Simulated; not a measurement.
## From PBE to G0W0: GaN (honeycomb multilayer)

Aim: the quasiparticle gap of GaN (honeycomb multilayer), starting from PBE.

Method: PBE, then G0W0 on it, plane waves, PAW.

This is a report of a sequence of runs, with most program output left out.

## (1) The structure

The cell holds 4 atoms: 2 Ga and 2 N. Its edges and angles: a = 3.267 Å, b = 3.267 Å, c = 28.100 Å, α = 90.0°, β = 90.0°, γ = 120.0°. Regions: layer 1 (GaN-hc), 2 atoms (1 Ga and 1 N); layer 2 (GaN-hc), 2 atoms (1 Ga and 1 N). Vacuum lies along c.

The structure was relaxed with PBE-D3(BJ). The runs that relaxed it are not among those shown. The Coulomb interaction is cut off across the vacuum.

## (2) The PBE band structure

Levels along a band path, at the cheap level, show where the edges lie and whether the meshes to come will hold them.

This step: DFT, PBE, plane waves, PAW; PAW set soft_1.

File input.yaml:

```yaml
crystal:
  lattice:
    - [3.2666589808, 0.0, 0.0]
    - [-1.6333294904, 2.8290096629, 0.0]
    - [0.0, 0.0, 28.1]
  atoms:
    - { symbol: Ga, position: [0.3333333333, 0.6666666667, 0.4589576017] }
    - { symbol: "N", position: [0.6666666667, 0.3333333333, 0.456421385] }
    - { symbol: Ga, position: [0.6666666667, 0.3333333333, 0.5410423983] }
    - { symbol: "N", position: [0.3333333333, 0.6666666667, 0.543578615] }
  periodic: [true, true, false]
kpoints:
  mp_grid: { grid: [6, 6, 1] }
  band_path:
    path:
      - [0, 0, 0]
      - [0.5, 0, 0]
      - [0.3333333333333, 0.3333333333333, 0]
      - [0, 0, 0]
    npoints: 10
hamiltonian:
  xc: pbe
  pseudopotentials: { kind: paw, paw: { folder: soft_1 } }
scf:
  occupations: { method: fermi_dirac, width: 0.02 }
  n_extra_bands: 5
output:
  eigenvalues: true
  write_density: true
  write_potential: true
  elf: true
  volumetric_format: npy
```

Run with:

```
> dft run input.yaml --threads 4 --pin off --max-ram 17510MiB --backend cpu --events-out ev --progress --plain --runs-dir out
```

Wall time 1.7 s (4 threads of Arm Neoverse V2, shared host); peak memory 0.52 GiB.

Numbers from this step:

```
filled bands                    : 18
gap                             : 2.041 eV
valence top at                  : k = (0.200, 0.200, 0.000)
conduction bottom at            : Γ
least direct gap                : 2.382 eV
cell height                     : 28.10 Å
thickness between outer atoms   : 2.449 Å
ionisation potential (top face) : 5.331 eV
electron affinity (top face)    : 3.290 eV
```

The gap is indirect, with the least direct gap 0.34 eV higher.

Electronic bands along the path, in eV, zero at the top of the highest nominally filled band:

```tsv
point	band 15	band 16	band 17	band 18	band 19	band 20	band 21	band 22
Γ	-0.92	-0.92	-0.34	-0.34	2.04	3.64	4.78	5.09
halfway	-2.77	-1.94	-1.13	-0.20	4.19	4.52	5.75	6.30
M	-2.76	-1.84	-1.63	-0.28	4.04	5.33	6.26	6.30
halfway	-3.89	-2.81	-1.32	-0.28	4.98	6.19	6.61	7.11
K	-5.03	-3.68	-0.69	-0.69	6.03	6.03	7.76	7.88
halfway	-2.84	-2.41	-1.74	-0.06	4.79	4.80	6.47	6.64
Γ	-0.92	-0.92	-0.34	-0.34	2.04	3.64	4.78	5.09
```

ELF in the ca plane at fractional y = 0.333, with atoms of N and Ga within 0.2 Å of it. It is the smooth field of the valence electrons, not physical close to the nuclei.

Values, 5 rows by 16 columns, each cell a mean:
```
0.00 0.00 0.00 0.00 0.00 0.02 0.23 0.68 0.69 0.23 0.18 0.21 0.06 0.00 0.00 0.00
0.00 0.00 0.00 0.00 0.00 0.04 0.34 0.72 0.54 0.31 0.05 0.18 0.06 0.00 0.00 0.00
0.00 0.00 0.00 0.00 0.00 0.02 0.23 0.68 0.69 0.24 0.17 0.21 0.06 0.00 0.00 0.00
0.00 0.00 0.00 0.00 0.00 0.01 0.07 0.26 0.26 0.18 0.49 0.37 0.07 0.01 0.00 0.00
0.00 0.00 0.00 0.00 0.00 0.01 0.07 0.24 0.24 0.18 0.49 0.37 0.07 0.01 0.00 0.00
```
Columns run along c (16.0 Å, from fractional 0.17 to 0.74 of the cell), rows up along a (3.3 Å). Atoms in or near the plane, at fractional coordinates: N at (0.46, 0.67), Ga at (0.54, 0.67).

Electrostatic potential energy in the ca plane at fractional y = 0.333, with atoms of N and Ga within 0.2 Å of it. With pseudopotentials it is smooth inside the atoms' cores, unlike the true potential.

Ten even steps from '0' (-16 eV) to '9' (1 eV), each cell a mean:
```
99999999999999999999852477522225899999999999
99999999999999999999500056259951689999999999
99999999999999999999300036179981689999999999
99999999999999999999600057249952689999999999
99999999999999999999853477622236899999999999
99999999999999999998742357776678999999999999
99999999999999999988631257887789999999999999
99999999999999999998753467765578999999999999
```
Columns run along c (16.0 Å, from fractional 0.17 to 0.74 of the cell; values clipped at the 3rd and 97th percentile), rows up along a (3.3 Å). Atoms in or near the plane, at fractional coordinates: N at (0.46, 0.67), Ga at (0.54, 0.67).

## (3) G0W0 on the 6×6×1 mesh

Now the one-shot GW correction: screening in the RPA, then the self-energy of the levels asked for. This step takes PAW set soft_1 files.

This step: G0W0 on PBE, plane waves, PAW; PAW set soft_1.

input.yaml, the sections that differ from step 2:

```yaml
kpoints:
  mp_grid: { grid: [6, 6, 1] }
scf:
  occupations: { method: fixed }
  convergence: { dr2_threshold: 1.0e-10 }
gw:
  n_empty_bands: 309
  ecut_chi: 65.0
  qp_bands: [v2, c2]
  qp_kpoints: band_edges
  screening: { model: contour_deformation }
# crystal, hamiltonian: as in step 2
# output: removed
```

The job ended after 41 s (4 threads; peak memory 1.6 GiB; 2.6 min of CPU time).

This step gave:

| Item | Value |
| --- | --- |
| bands summed | 327 |
| plane waves in the screening matrix | 301 |
| q-points in the mesh | 36 |
| G0W0 gap on the mesh | 3.707 eV |
| k of the valence top | 0.1667, 0.1667, 0 |
| k of the conduction bottom | 0, 0, 0 |
| starting gap on the mesh | 2.104 eV |
| Z at the valence top | 0.7481 |
| Z at the conduction bottom | 0.8033 |
| least direct G0W0 gap on the computed points | 3.987 eV |

The gap on the mesh goes from 2.10 eV to 3.71 eV, a correction of +1.60 eV. Between the two edge states, bare exchange in place of the xc potential would open the gap by 7.74 eV, and correlation takes back 6.14 eV. The start differs from the 2.04 eV found before because this mesh misses an edge.

Limits: finite bands, cutoff and mesh; coarse mesh for a sheet; no spin-orbit coupling. v1 is the top filled band, c1 the lowest empty one. The levels before and after the correction (eV, zero at the valence-band top of each column):

```tsv
	conduction bottom	valence top
Kohn-Sham	2.10	0.00
G0W0	3.71	0.00
```

```tsv
	level	occupation	energy (eV)
Kohn-Sham	Γ v2-v1	2	-0.278
Kohn-Sham	Γ c1	0	2.104
Kohn-Sham	Γ c2	0	3.699
Kohn-Sham	(0.167 0.167 0) v2	2	-1.672
Kohn-Sham	(0.167 0.167 0) v1	2	0.000
Kohn-Sham	(0.167 0.167 0) c1	0	4.855
Kohn-Sham	(0.167 0.167 0) c2	0	4.861
G0W0	Γ v2-v1	2	-0.280
G0W0	Γ c1	0	3.707
G0W0	Γ c2	0	5.681
G0W0	(0.167 0.167 0) v2	2	-1.780
G0W0	(0.167 0.167 0) v1	2	0.000
G0W0	(0.167 0.167 0) c1	0	6.552
G0W0	(0.167 0.167 0) c2	0	6.361
```

How the two edges are built up, in eV (the quasiparticle level is the starting level plus Σx plus Σc less Vxc):

```tsv
run	edge	start	Σx	Σc	Vxc	Z	QP
G0W0	valence top	-5.39	-21.13	3.16	-17.33	0.75	-6.04
G0W0	conduction bottom	-3.29	-9.84	-2.98	-13.77	0.80	-2.33
```

The mesh misses an edge: the PBE gap is 2.10 eV on it and 2.04 eV over path and its own mesh together. Taking the shift of +1.60 eV as rigid gives 3.64 eV for the zone.

## (4) What spin-orbit coupling does to the gap

Spin-orbit coupling can split or shift the edges; a non-collinear run measures by how much.

This step: DFT, PBE with spin-orbit coupling, plane waves, PAW; PAW set soft_1.

input.yaml: that of step 3 with these lines changed.

```diff
@@ -13,13 +13,19 @@
   mp_grid: { grid: [6, 6, 1] }
+  band_path:
+    path:
+      - [0.0, 0.0, 0.0]
+      - [0.5, 0.0, 0.0]
+      - [0.3333333333, 0.3333333333, 0.0]
+      - [0.2, 0.2, 0.0]
+    npoints: 1
 hamiltonian:
   xc: pbe
-  pseudopotentials: { kind: paw, paw: { folder: soft_1 } }
+  pseudopotentials: { kind: paw_fr, paw: { folder: soft_1 } }
 scf:
   occupations: { method: fixed }
-  convergence: { dr2_threshold: 1.0e-10 }
-gw:
-  n_empty_bands: 309
-  ecut_chi: 65.0
-  qp_bands: [v2, c2]
-  qp_kpoints: band_edges
-  screening: { model: contour_deformation }
+  n_extra_bands: 10
+magnetization:
+  noncollinear: true
+  spin_orbit: true
+output:
+  eigenvalues: true
```

It took 6 s on 4 threads; peak memory 1 GiB; 23 s of CPU time.

Numbers from this step:

| Property | Result |
| --- | --- |
| gap | 2.041 eV |
| valence top at | k = (0.200, 0.200, 0.000) |
| conduction bottom at | Γ |
| least direct gap | 2.379 eV |
| cell height | 28.10 Å |
| thickness between outer atoms | 2.449 Å |
| ionisation potential (top face) | 5.331 eV |
| electron affinity (top face) | 3.290 eV |

The gap is that of PBE.

With spin-orbit coupling the PBE gap goes from 2.041 eV to 2.041 eV, a change of +0.0003 eV, read at the same corners and edge points and on the mesh. Added to the G0W0 gap, 3.643 eV (3.707 eV on the mesh, less 0.064 eV for edges off it), it gives 3.643 eV.

## (5) What came out

- PBE gap: 2.04 eV, indirect
- G0W0 gap on the mesh: 3.71 eV, from k = (0.167, 0.167, 0.000) to k = Γ
- G0W0 gap over the zone (rigid shift): 3.64 eV
- with the spin-orbit change: 3.64 eV
- GW settings: 6×6×1 mesh, 309 empty bands, screening to 65 eV, PAW set soft_1 files
- known limits: not at the basis limit; coarse mesh for a sheet

**Reading.** The correction moves the gap on the mesh from 2.10 eV to 3.71 eV (+1.60 eV): the valence edge shifts by −0.64 eV and the conduction edge by +0.96 eV on the run's own scale; in a sheet such absolute shifts are far from their band limit. Z is 0.75 and 0.80 at the edges, as usual for well-defined quasiparticles. The GW step took 41 s, about 24 times the 1.7 s of the PBE step. The run is at finite bands, cutoff and mesh; with a second rung (145 bands and 36 eV gave 3.60 eV, 327 bands and 65 eV 3.71 eV), a line in one over the bands estimates the limit at 3.79 eV on this mesh. The mesh in the plane is coarse for a sheet; gap and any exciton binding can still move on denser ones.

[Paths, hosts, dates, memory and timing lines, banners, echoed tables and standing remarks are left out of the program output.]

[Logs are printed without paths, hosts, clocks, repeated set-up lines and the standing remarks that a program may print on its own settings, such as how far it seeks lower states.]

[Runs of the session that timed out or met a known fault of the program may be left out.]

[Cells called generated may have been cut or substituted from an entry of the Crystallography Open Database or the Materials Project.]

[Hosts, paths, dates, database ids (printed as entryN), source tags and the programs' standing remarks are cut or masked in the printed files.]
